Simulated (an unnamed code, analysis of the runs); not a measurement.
# Scatterers in a linear C chain

Aim: how strongly do single defects scatter electrons in this chain?

Main program and level: unnamed code; DFT LDA, plane waves, PAW; relaxation of a chain's period, in the first sound run; inputs show where later runs differ.

Report form: the programs' logs are mostly left out.

## (1) The starting structure

The cell holds 1 atom: 1 C. Cell: a = 7.500 Å, b = 7.500 Å, c = 1.414 Å, α = 90.0°, β = 90.0°, γ = 90.0°. Vacuum lies along a and b. The structure's axis is c.

## (2) The relaxed wire

Band widths follow the bond lengths, so the chain is relaxed first. The atoms and the third cell vector are free; the box across stays fixed as vacuum. Moments are seeded so that a magnetic state can form if it lies lower. A Fermi-Dirac smearing is set since the result may be a metal. The pressure printed is a third of the stress's trace over the whole box, vacuum included; only the stress along the axis is relaxed.

input.yaml reads:

```yaml
crystal:
  lattice:
    - [7.5, 0.0, 0.0]
    - [0.0, 7.5, 0.0]
    - [0.0, 0.0, 1.4136]
  atoms:
    - { symbol: C, position: [0.5, 0.5, 0.0], spin: 0.3 }
magnetization:
  spin_polarized: true
kpoints:
  mp_grid: { grid: [1, 1, 57] }
scf:
  occupations: { method: fermi_dirac, width: 0.05 }
hamiltonian:
  xc: lda
relax:
  cell: { fix: [a, b, alpha, beta, gamma] }
  max_steps: 60
```

The run is started by

```sh
$ dft run input.yaml --threads 4 --pin off --max-ram 8192MiB --backend cpu --events-out ev --progress --plain --runs-dir out
```

Elapsed: 2.2 s, on 4 threads of AMD EPYC 9R14 (Zen 4), shared host; peak memory 0.36 GiB.

Relaxation path:

```csv
step,energy less that of the first step (eV),largest force component (eV/Å),pressure (GPa),volume (Å³)
1,0.0000,0.0000,-7.04,79.52
2,-0.4227,0.0000,-4.19,75.59
3,-0.5855,0.0000,0.06,71.71
4,-0.5855,0.0000,0.02,71.74
5*,-0.5838,0.0000,-0.01,71.74
```

Relaxation steps marked * repeat the geometry before them on a plane-wave basis chosen anew for their cell, so energy and pressure can jump there.

```csv
cell as run,before,after,change
c (Å),1.414,1.275,-9.8 %
```

Final coordinates:

```xyz
1
Lattice="7.5000 0.0000 0.0000 0.0000 7.5000 0.0000 0.0000 0.0000 1.2754" Properties=species:S:1:pos:R:3
C     3.7500    3.7500    0.0000
```

Numbers from this step:

```
energy at zero smearing    : -241.7747 eV
cell length along the wire : 1.275 Å
```

The cell's length comes to 1.275 Å with no moment.

## (3) The perfect wire

This step: DFT LDA, plane waves, PAW; channels and complex bands of a perfect chain (unnamed code).

At the relaxed period the Bloch states of the perfect chain are found at each energy: those that move forward count the open channels, and those that decay describe how a disturbance dies away inside the wire itself. An energy step of 0.035 eV is under the 0.039 eV that the program asks for its thermal average at 300 K.

input.yaml reads:

```yaml
crystal:
  lattice:
    - [7.5, 0.0, 0.0]
    - [0.0, 7.5, 0.0]
    - [0.0, 0.0, 1.2754223392]
  atoms:
    - { symbol: C, position: [0.5, 0.5, 0.0] }
kpoints:
  mp_grid: { grid: [1, 1, 63] }
scf:
  occupations: { method: fermi_dirac, width: 0.05 }
hamiltonian:
  xc: lda
output:
  transmission:
    e_range: [-2, 2]
    de: 0.035
    kmesh: [1, 1]
    reduced_basis: true
    leads: [[0, 0]]
```

Elapsed: 2.7 s, on 4 threads; peak memory 0.4 GiB; 8.8 s of CPU time.

Numbers from this step:

| Property | Result |
| --- | --- |
| energy at zero smearing | -241.7753 eV |
| channels at the energy nearest the Fermi level, one spin | 2 |
| conductance of the lead as this run defines it | 2.000 G₀ |
| band gap | 0 eV |

The open channels of the lead, one spin stays at 2 for energy from -2 to 1.99 eV.

The slowest values at each energy, most degenerate partners merged, listed up to 1.5 1/Å. Table of Im kz of the slowest decaying states by energy, zero at the Fermi level:

```csv
energy (eV),decay 1 (Å⁻¹),decay 2 (Å⁻¹),decay 3 (Å⁻¹),decay 4 (Å⁻¹)
-2.0000,0.925,1.30,1.49,-
-1.7550,0.927,1.27,1.47,-
-1.5100,0.929,1.24,1.44,1.49
-1.2650,0.931,1.22,1.42,1.47
-0.9850,0.931,1.19,1.40,1.44
-0.7400,0.931,1.16,1.37,1.42
-0.4950,0.931,1.13,1.35,1.40
-0.2500,0.929,1.10,1.32,1.38
-0.0050,0.927,1.07,1.30,1.35
0.2400,0.925,1.04,1.28,1.33
0.4850,0.921,1.00,1.25,1.30
0.7650,0.917,0.965,1.22,1.27
1.0100,0.912,0.930,1.19,1.25
1.2550,0.893,0.907,1.17,1.22
1.5000,0.855,0.901,1.14,1.20
1.7450,0.815,0.895,1.11,1.17
```

By hand: the program gives 2.7549 × 10^14 S/m² over the cell's cross-section of 56.25 Å² = 5.625 × 10^-19 m², so one cell conducts 1.550 × 10^-4 S. Divided by G0 = 2e²/h = 7.748 × 10^-5 S this is 2.00 G0, a resistance of 6.45 kΩ.

At the computed energy nearest the Fermi level there are 2 channels a spin, and the thermal average gives 2.00 G₀.

## (4) Relaxing the junction, 18 atoms, defect HH set into the chain

This step: DFT LDA, plane waves, PAW; relaxation of a junction in a chain, ends held (unnamed code).

System of this step: linear C chain, HH set into the chain. The cell holds 18 atoms: 16 C and 2 H. Cell: a = 7.500 Å, b = 7.500 Å, c = 21.876 Å, α = 90.0°, β = 90.0°, γ = 90.0°. Regions: held atoms, 7 atoms (7 C); free atoms, 11 atoms (9 C and 2 H). Vacuum lies along a and b. The structure's axis is c.

11 atoms at the defect are free to relax, while 7 stay where the perfect chain has them, so that the ends still repeat as a lead.

input.yaml reads:

```yaml
crystal:
  lattice:
    - [7.5, 0.0, 0.0]
    - [0.0, 7.5, 0.0]
    - [0.0, 0.0, 21.8761574274]
  atoms:
    - { symbol: C, position: [0.5, 0.5, 0.0] }
    - { symbol: C, position: [0.5, 0.5, 0.058301936] }
    - { symbol: C, position: [0.5, 0.5, 0.116603873] }
    - { symbol: C, position: [0.5, 0.5, 0.174905809] }
    - { symbol: C, position: [0.5, 0.5, 0.233207746] }
    - { symbol: C, position: [0.5, 0.5, 0.291509682] }
    - { symbol: C, position: [0.5, 0.5, 0.349811618] }
    - { symbol: C, position: [0.5, 0.5, 0.408113555] }
    - { symbol: C, position: [0.5, 0.5, 0.466415491] }
    - { symbol: C, position: [0.5, 0.5, 0.591886445] }
    - { symbol: C, position: [0.5, 0.5, 0.650188382] }
    - { symbol: C, position: [0.5, 0.5, 0.708490318] }
    - { symbol: C, position: [0.5, 0.5, 0.766792254] }
    - { symbol: C, position: [0.5, 0.5, 0.825094191] }
    - { symbol: C, position: [0.5, 0.5, 0.883396127] }
    - { symbol: C, position: [0.5, 0.5, 0.941698064] }
    - { symbol: H, position: [0.5, 0.5, 0.512881604] }
    - { symbol: H, position: [0.5, 0.5, 0.551736691] }
kpoints:
  mp_grid: { grid: [1, 1, 3] }
scf:
  occupations: { method: fermi_dirac, width: 0.05 }
hamiltonian:
  xc: lda
relax:
  constraints: [{ sites: [0, 1, 2, 3, 13, 14, 15] }]
  f_tol: 0.03
  max_steps: 40
```

The job ended after 7.6 s (4 threads; peak memory 0.96 GiB).

Relaxation path:

```csv
step,energy less that of the first step (eV),largest force component (eV/Å)
1,0.0000,18.0565
2,-2.0422,1.7732
3,-2.1110,0.4124
4,-2.1125,0.0535
5,-2.1126,0.0065
```

The run keeps the 8 symmetry operations that it works with, so distortions that break them were not tested.

The atoms that moved most (Å):

```csv
atom,dx,dy,dz,length
C9,0.000,0.000,-0.200,0.200
H17,0.000,0.000,-0.197,0.197
C10,0.000,0.000,0.145,0.145
C7,0.000,0.000,-0.128,0.128
C8,0.000,0.000,-0.117,0.117
C12,0.000,0.000,0.073,0.073
C11,0.000,0.000,0.064,0.064
C6,0.000,0.000,-0.062,0.062
```

The largest force component on a free atom ends at 0.007 eV/Å, under the limit of 0.03. The first H ends nearest to C at 1.02 Å.

## (5) Transmission, 18 atoms, defect HH set into the chain

This step: DFT LDA, plane waves, PAW; transmission of a junction in a chain (unnamed code).

The cell is now read as a scatterer between two semi-infinite leads, named by two sites one period apart. The scattering states in its self-consistent potential are matched to the leads' states at each energy. One point across is taken, as for a wire in vacuum.

input.yaml reads:

```yaml
crystal:
  lattice:
    - [7.5, 0.0, 0.0]
    - [0.0, 7.5, 0.0]
    - [0.0, 0.0, 21.8761574274]
  atoms:
    - { symbol: C, position: [0.5, 0.5, 0.0] }
    - { symbol: C, position: [0.5, 0.5, 0.058301936] }
    - { symbol: C, position: [0.5, 0.5, 0.116603873] }
    - { symbol: C, position: [0.5, 0.5, 0.174905809] }
    - { symbol: C, position: [0.5, 0.5, 0.2305612149] }
    - { symbol: C, position: [0.5, 0.5, 0.2886715556] }
    - { symbol: C, position: [0.5, 0.5, 0.3439693885] }
    - { symbol: C, position: [0.5, 0.5, 0.4027546633] }
    - { symbol: C, position: [0.5, 0.5, 0.4572880861] }
    - { symbol: C, position: [0.5, 0.5, 0.5985254076] }
    - { symbol: C, position: [0.5, 0.5, 0.6530980208] }
    - { symbol: C, position: [0.5, 0.5, 0.7118094011] }
    - { symbol: C, position: [0.5, 0.5, 0.7672288012] }
    - { symbol: C, position: [0.5, 0.5, 0.825094191] }
    - { symbol: C, position: [0.5, 0.5, 0.883396127] }
    - { symbol: C, position: [0.5, 0.5, 0.941698064] }
    - { symbol: H, position: [0.5, 0.5, 0.503865471] }
    - { symbol: H, position: [0.5, 0.5, 0.5519496981] }
kpoints:
  mp_grid: { grid: [1, 1, 6] }
scf:
  occupations: { method: fermi_dirac, width: 0.05 }
hamiltonian:
  xc: lda
output:
  transmission:
    e_range: [-2, 2]
    de: 0.035
    kmesh: [1, 1]
    reduced_basis: true
    leads: [[15, 0]]
  dos: { projected: true, e_range: [-4, 3] }
  write_potential: true
  write_density: true
  volumetric_format: npy
  elf: true
```

Wall time 15 s (4 threads); peak memory 1.4 GiB; 48 s of CPU time.

Numbers from this step:

| Quantity | Value |
| --- | --- |
| transmission at the energy nearest the Fermi level, one spin | 0.03286 |
| step of the lead's Hamiltonian | 4.7 meV |
| conductance of the junction | 0.03293 G₀ |

Transmission, one spin against energy, zero at the Fermi level:

```csv
energy (eV),"transmission, one spin"
-2.000,0.0290
-1.895,0.0282
-1.790,0.0275
-1.685,0.0268
-1.615,0.0264
-1.510,0.0259
-1.405,0.0256
-1.300,0.0255
-1.195,0.0255
-1.090,0.0256
-0.985,0.0259
-0.915,0.0261
-0.810,0.0266
-0.705,0.0271
-0.600,0.0277
-0.495,0.0285
-0.390,0.0293
-0.285,0.0301
-0.215,0.0307
-0.110,0.0318
-0.005,0.0329
0.100,0.0341
0.205,0.0354
0.310,0.0369
0.415,0.0386
0.485,0.0398
0.590,0.0419
0.695,0.0442
0.800,0.0468
0.905,0.0498
1.010,0.0533
1.115,0.0572
1.185,0.0601
1.290,0.0650
1.395,0.0705
1.500,0.0768
1.605,0.0839
1.710,0.0919
1.815,0.101
1.885,0.107
```

The open channels of the lead, one spin stays at 2 for energy from -2 to 1.99 eV.

Projected DOS an atom over height of the atomic layer and energy from the Fermi level.  broadened by a Gaussian of 0.15 eV, since few k-points sample the long cell.

Ten even steps from '0' (0.00 states/eV) to '9' (1.17 states/eV), each cell a mean:
```
000000000000000000
000000000000000000
324140404004050513
436160606007071725
001010101001010101
000000000000000000
000000000000000000
101010101001010101
437270706007081826
224140403004040413
000000000000000000
000000000000000000
220302113002012030
560907529007246091
220302103002012030
000000000000000000
115014034004305115
128127057007507218
001001011001101001
230120022002301310
780372075007903940
230120022002301310
```
Columns: height of the atomic layer (Å) from 0 to 20.6 (not evenly spaced); rows upwards: energy from the Fermi level (eV) from -3.98 to 1.47.

ELF in the ca plane at fractional y = 0.500, with atoms of C and H within 0.2 Å of it. It is the smooth field of the valence electrons, not physical close to the nuclei.

Ten even steps from '0' (0.00 × 1e-1) to '9' (9.88 × 1e-1), each cell a mean:
```
00000000000000000000000000000000000000000000
00000000000000000000000000000000000000000000
00000000000000000000000000000000000000000000
00000000000000000000000000000000000000000000
00000000000010000011111000001111000000000000
21112222111222111123432100012343211122221112
44444554434555433456654200134566433345544444
66666776666677666678766621466678666667766666
56865875785687578568658963897578568658757865
04841760682284178138328985996157148417615831
25853872684485378358438984997268358537726843
67766876776787677678767842687688667668867766
55555665555666554567665410255677655556655556
32223333222344322245543100023454322234332223
10001111000111100012221000001222100011110011
00000000000000000000110000000110000000000000
00000000000000000000000000000000000000000000
00000000000000000000000000000000000000000000
00000000000000000000000000000000000000000000
00000000000000000000000000000000000000000000
```
Columns run along c (16.0 Å, from fractional 0.11 to 0.85 of the cell), rows up along a (7.5 Å). Atoms in or near the plane, at fractional coordinates: C at (0.12, 0.50), C at (0.17, 0.50), C at (0.23, 0.50), C at (0.29, 0.50), C at (0.34, 0.50), C at (0.40, 0.50), C at (0.46, 0.50), C at (0.60, 0.50), C at (0.65, 0.50), C at (0.71, 0.50), C at (0.77, 0.50), C at (0.83, 0.50), H at (0.50, 0.50), H at (0.55, 0.50).

Valence density in the ca plane at fractional y = 0.500, with atoms of C and H within 0.2 Å of it. It is the smooth field of the valence electrons, not physical close to the nuclei.

Values in e/Å³, 11 rows by 16 columns, each cell a mean:
```
0.0 0.0 0.0 0.0 0.0 0.0 0.0 0.0 0.0 0.0 0.0 0.0 0.0 0.0 0.0 0.0
0.0 0.0 0.0 0.0 0.0 0.0 0.0 0.0 0.0 0.0 0.0 0.0 0.0 0.0 0.0 0.0
0.0 0.0 0.0 0.0 0.0 0.0 0.0 0.0 0.0 0.0 0.0 0.0 0.0 0.0 0.0 0.0
0.1 0.1 0.1 0.1 0.1 0.1 0.1 0.1 0.1 0.0 0.1 0.1 0.1 0.1 0.1 0.1
1.0 1.1 1.1 1.0 1.1 1.0 1.1 1.1 0.6 0.4 0.9 1.1 1.0 1.1 1.1 1.0
2.0 2.0 2.1 2.1 2.2 2.0 2.1 2.1 1.6 1.0 1.9 2.3 2.1 2.2 2.0 2.0
0.6 0.6 0.6 0.6 0.7 0.6 0.6 0.6 0.3 0.2 0.5 0.7 0.6 0.6 0.6 0.6
0.1 0.1 0.1 0.1 0.1 0.1 0.1 0.1 0.0 0.0 0.0 0.1 0.0 0.1 0.1 0.1
0.0 0.0 0.0 0.0 0.0 0.0 0.0 0.0 0.0 0.0 0.0 0.0 0.0 0.0 0.0 0.0
0.0 0.0 0.0 0.0 0.0 0.0 0.0 0.0 0.0 0.0 0.0 0.0 0.0 0.0 0.0 0.0
0.0 0.0 0.0 0.0 0.0 0.0 0.0 0.0 0.0 0.0 0.0 0.0 0.0 0.0 0.0 0.0
```
Columns run along c (16.0 Å, from fractional 0.11 to 0.85 of the cell), rows up along a (7.5 Å). Atoms in or near the plane, at fractional coordinates: C at (0.12, 0.50), C at (0.17, 0.50), C at (0.23, 0.50), C at (0.29, 0.50), C at (0.34, 0.50), C at (0.40, 0.50), C at (0.46, 0.50), C at (0.60, 0.50), C at (0.65, 0.50), C at (0.71, 0.50), C at (0.77, 0.50), C at (0.83, 0.50), H at (0.50, 0.50), H at (0.55, 0.50).

Electrostatic potential energy in the ca plane at fractional y = 0.500, with atoms of C and H within 0.2 Å of it. With pseudopotentials it is smooth inside the atoms' cores, unlike the true potential.

Ten even steps from '0' (-70 eV) to '9' (1 eV), each cell a mean:
```
99999999999999999999999999999999999999999999
99999999999999999999999999999999999999999999
99999999999999999999999999999999999999999999
99999999999999999999999999999999999999999999
99999999999999999999999999999999999999999999
99999999999999999999999999999999999999999999
99999999999999999999999999999999999999999999
88988998898898889889889999998899889889988988
35743653564465366346447788775356347536535643
00300210130030023003003247242012003002101300
02521430351152144114115568563034125214302511
67877876787787688778778999987678778768867877
99999999999999999999999999999999999999999999
99999999999999999999999999999999999999999999
99999999999999999999999999999999999999999999
99999999999999999999999999999999999999999999
99999999999999999999999999999999999999999999
99999999999999999999999999999999999999999999
99999999999999999999999999999999999999999999
99999999999999999999999999999999999999999999
```
Columns run along c (16.0 Å, from fractional 0.11 to 0.85 of the cell; values clipped at the 3rd and 97th percentile), rows up along a (7.5 Å). Atoms in or near the plane, at fractional coordinates: C at (0.12, 0.50), C at (0.17, 0.50), C at (0.23, 0.50), C at (0.29, 0.50), C at (0.34, 0.50), C at (0.40, 0.50), C at (0.46, 0.50), C at (0.60, 0.50), C at (0.65, 0.50), C at (0.71, 0.50), C at (0.77, 0.50), C at (0.83, 0.50), H at (0.50, 0.50), H at (0.55, 0.50).

By hand: the program gives 4.5361 × 10^12 S/m² over the cell's cross-section of 56.25 Å² = 5.625 × 10^-19 m², so one cell conducts 2.552 × 10^-6 S. Divided by G0 = 2e²/h = 7.748 × 10^-5 S this is 0.0329 G0, a resistance of 392 kΩ.

The conductance is 0.0329 G₀, with 2 channels a spin open in the lead. The lead's Hamiltonian steps by 4.7 meV, which the program lets pass, though it counts in the error estimate.

## (6) Landauer integrals, 18 atoms

This step: Landauer integrals over the computed T(E), interpolated linearly between its energies (analysis of the runs above).

Conductance and thermopower are moments of T(E) over the thermal window; sliding the window along E stands for a gate that leaves T(E) rigid.

This step gave:

```yaml
conductance_at_300_k_interpolated_from_t_e: 0.03293 G₀
thermopower_at_300_k: -2.469 μV/K
lorenz_number_over_l0: 1.000
```

T(E) held rigid; rough near sharp steps of T(E). Table of conductance at 300 K by shift of the leads' level:

shift of the leads' level (eV), conductance at 300 K (G₀) and a bar from the least value:
```
     -1.6     0.0263 
     -1.4     0.0256 
     -1.2     0.0255 
     -1.0     0.0259 
     -0.8     0.0266 #
     -0.6     0.0278 #
     -0.4     0.0292 ##
     -0.2     0.0309 ###
      0.0     0.0329 ####
      0.2     0.0354 #####
      0.4     0.0384 #######
      0.6     0.0421 #########
      0.8     0.0469 ###########
      1.0     0.0530 ##############
      1.2     0.0608 ##################
      1.4     0.0709 #######################
      1.6     0.0836 ##############################
```

T(E) held rigid; rough near sharp steps of T(E). Thermopower at 300 K against shift of the leads' level:

```csv
shift of the leads' level (eV),thermopower at 300 K (μV/K)
-1.65,1.51
-1.55,1.17
-1.40,0.598
-1.30,0.208
-1.20,-0.164
-1.10,-0.509
-0.95,-0.958
-0.85,-1.21
-0.75,-1.43
-0.65,-1.61
-0.50,-1.84
-0.40,-1.97
-0.30,-2.09
-0.15,-2.27
-0.05,-2.40
0.05,-2.54
0.15,-2.70
0.30,-2.97
0.40,-3.18
0.50,-3.41
0.65,-3.79
0.75,-4.06
0.85,-4.34
0.95,-4.63
1.10,-5.06
1.20,-5.34
1.30,-5.61
1.40,-5.86
1.55,-6.18
1.65,-6.34
```

The two levels move by half the bias each and T(E) is held rigid. The current from the zero-bias T(E) by bias:

```csv
bias (V),current from the zero-bias T(E) (μA)
0.000,0
0.100,0.255
0.200,0.511
0.300,0.766
0.400,1.02
0.500,1.28
0.600,1.54
0.700,1.80
0.800,2.06
0.900,2.32
1.000,2.59
1.100,2.85
1.200,3.12
1.300,3.39
1.400,3.67
1.500,3.95
1.600,4.23
1.700,4.52
1.800,4.81
1.900,5.11
2.000,5.41
```

By hand, Mott's formula: S = −(π²k²T/3e) d ln T/dE, and π²k²T/3e = 7.33 μV/K × eV at 300 K. The computed T is 0.0321 at -0.075 eV and 0.0337 at +0.065 eV, so d ln T/dE ≈ 0.336 per eV and S ≈ -2.46 μV/K, against -2.47 from the integrals.

The thermopower is -2.47 μV/K. The Lorenz ratio is 1.00, where the Wiedemann-Franz law gives 1. Moving the level by up to 0.1 eV either way gives -2.6 to -2.3 μV/K.

## (7) Relaxing the junction, 17 atoms, defect H set into the chain

This step: DFT LDA, plane waves, PAW; relaxation of a junction in a chain, ends held (unnamed code).

System of this step: linear C chain, H set into the chain. The cell holds 17 atoms: 16 C and 1 H. Its edges and angles: a = 7.500 Å, b = 7.500 Å, c = 21.026 Å, α = 90.0°, β = 90.0°, γ = 90.0°. Regions: held atoms, 7 atoms (7 C); free atoms, 10 atoms (9 C and 1 H). Vacuum lies along a and b. The structure's axis is c.

10 atoms at the defect are free to relax, while 7 stay where the perfect chain has them, so that the ends still repeat as a lead.

input.yaml reads:

```yaml
crystal:
  lattice:
    - [7.5, 0.0, 0.0]
    - [0.0, 7.5, 0.0]
    - [0.0, 0.0, 21.0261574274]
  atoms:
    - { symbol: C, position: [0.5, 0.5, 0.0] }
    - { symbol: C, position: [0.5, 0.5, 0.060658841] }
    - { symbol: C, position: [0.5, 0.5, 0.121317682] }
    - { symbol: C, position: [0.5, 0.5, 0.181976523] }
    - { symbol: C, position: [0.5, 0.5, 0.242635364] }
    - { symbol: C, position: [0.5, 0.5, 0.303294205] }
    - { symbol: C, position: [0.5, 0.5, 0.363953046] }
    - { symbol: C, position: [0.5, 0.5, 0.424611887] }
    - { symbol: C, position: [0.5, 0.5, 0.485270728] }
    - { symbol: C, position: [0.5, 0.5, 0.575388113] }
    - { symbol: C, position: [0.5, 0.5, 0.636046954] }
    - { symbol: C, position: [0.5, 0.5, 0.696705795] }
    - { symbol: C, position: [0.5, 0.5, 0.757364636] }
    - { symbol: C, position: [0.5, 0.5, 0.818023477] }
    - { symbol: C, position: [0.5, 0.5, 0.878682318] }
    - { symbol: C, position: [0.5, 0.5, 0.939341159] }
    - { symbol: H, position: [0.5, 0.5, 0.533615272] }
kpoints:
  mp_grid: { grid: [1, 1, 3] }
scf:
  occupations: { method: fermi_dirac, width: 0.05 }
hamiltonian:
  xc: lda
relax:
  constraints: [{ sites: [0, 1, 2, 3, 13, 14, 15] }]
  f_tol: 0.03
  max_steps: 40
```

Run time: 12 s. Hardware: 4 threads; peak memory 0.93 GiB; 45 s of CPU time.

Step by step:

```csv
step,energy less that of the first step (eV),largest force component (eV/Å)
1,0.0000,20.5971
2,-2.9123,8.2349
3,-3.3746,6.7210
4,-3.7601,3.7880
5,-3.8677,0.4563
6,-3.8680,0.4454
7,-3.8691,0.0236
8,-3.8691,0.0222
```

The run keeps the 8 symmetry operations that it works with, so distortions that break them were not tested.

The atoms that moved most (Å):

```csv
atom,dx,dy,dz,length
C9,0.000,0.000,-0.281,0.281
C10,0.000,0.000,0.215,0.215
C8,0.000,0.000,-0.205,0.205
C7,0.000,0.000,-0.178,0.178
C11,0.000,0.000,0.141,0.141
C12,0.000,0.000,0.112,0.112
H17,0.000,0.000,-0.107,0.107
C6,0.000,0.000,-0.105,0.105
```

This step gave:

- energy at zero smearing: -3878.2267 eV

The largest force component on a free atom ends at 0.022 eV/Å, under the limit of 0.03. H ends nearest to C at 1.19 Å and C at 1.20 Å.

(Continued in part 2 of 3.)

[Logs are printed without paths, hosts, clocks, repeated set-up lines and the standing remarks that a program may print on its own settings, such as how far it seeks lower states.]

[Hosts, paths, dates, database ids (printed as entryN), source tags and the programs' standing remarks are cut or masked in the printed files.]
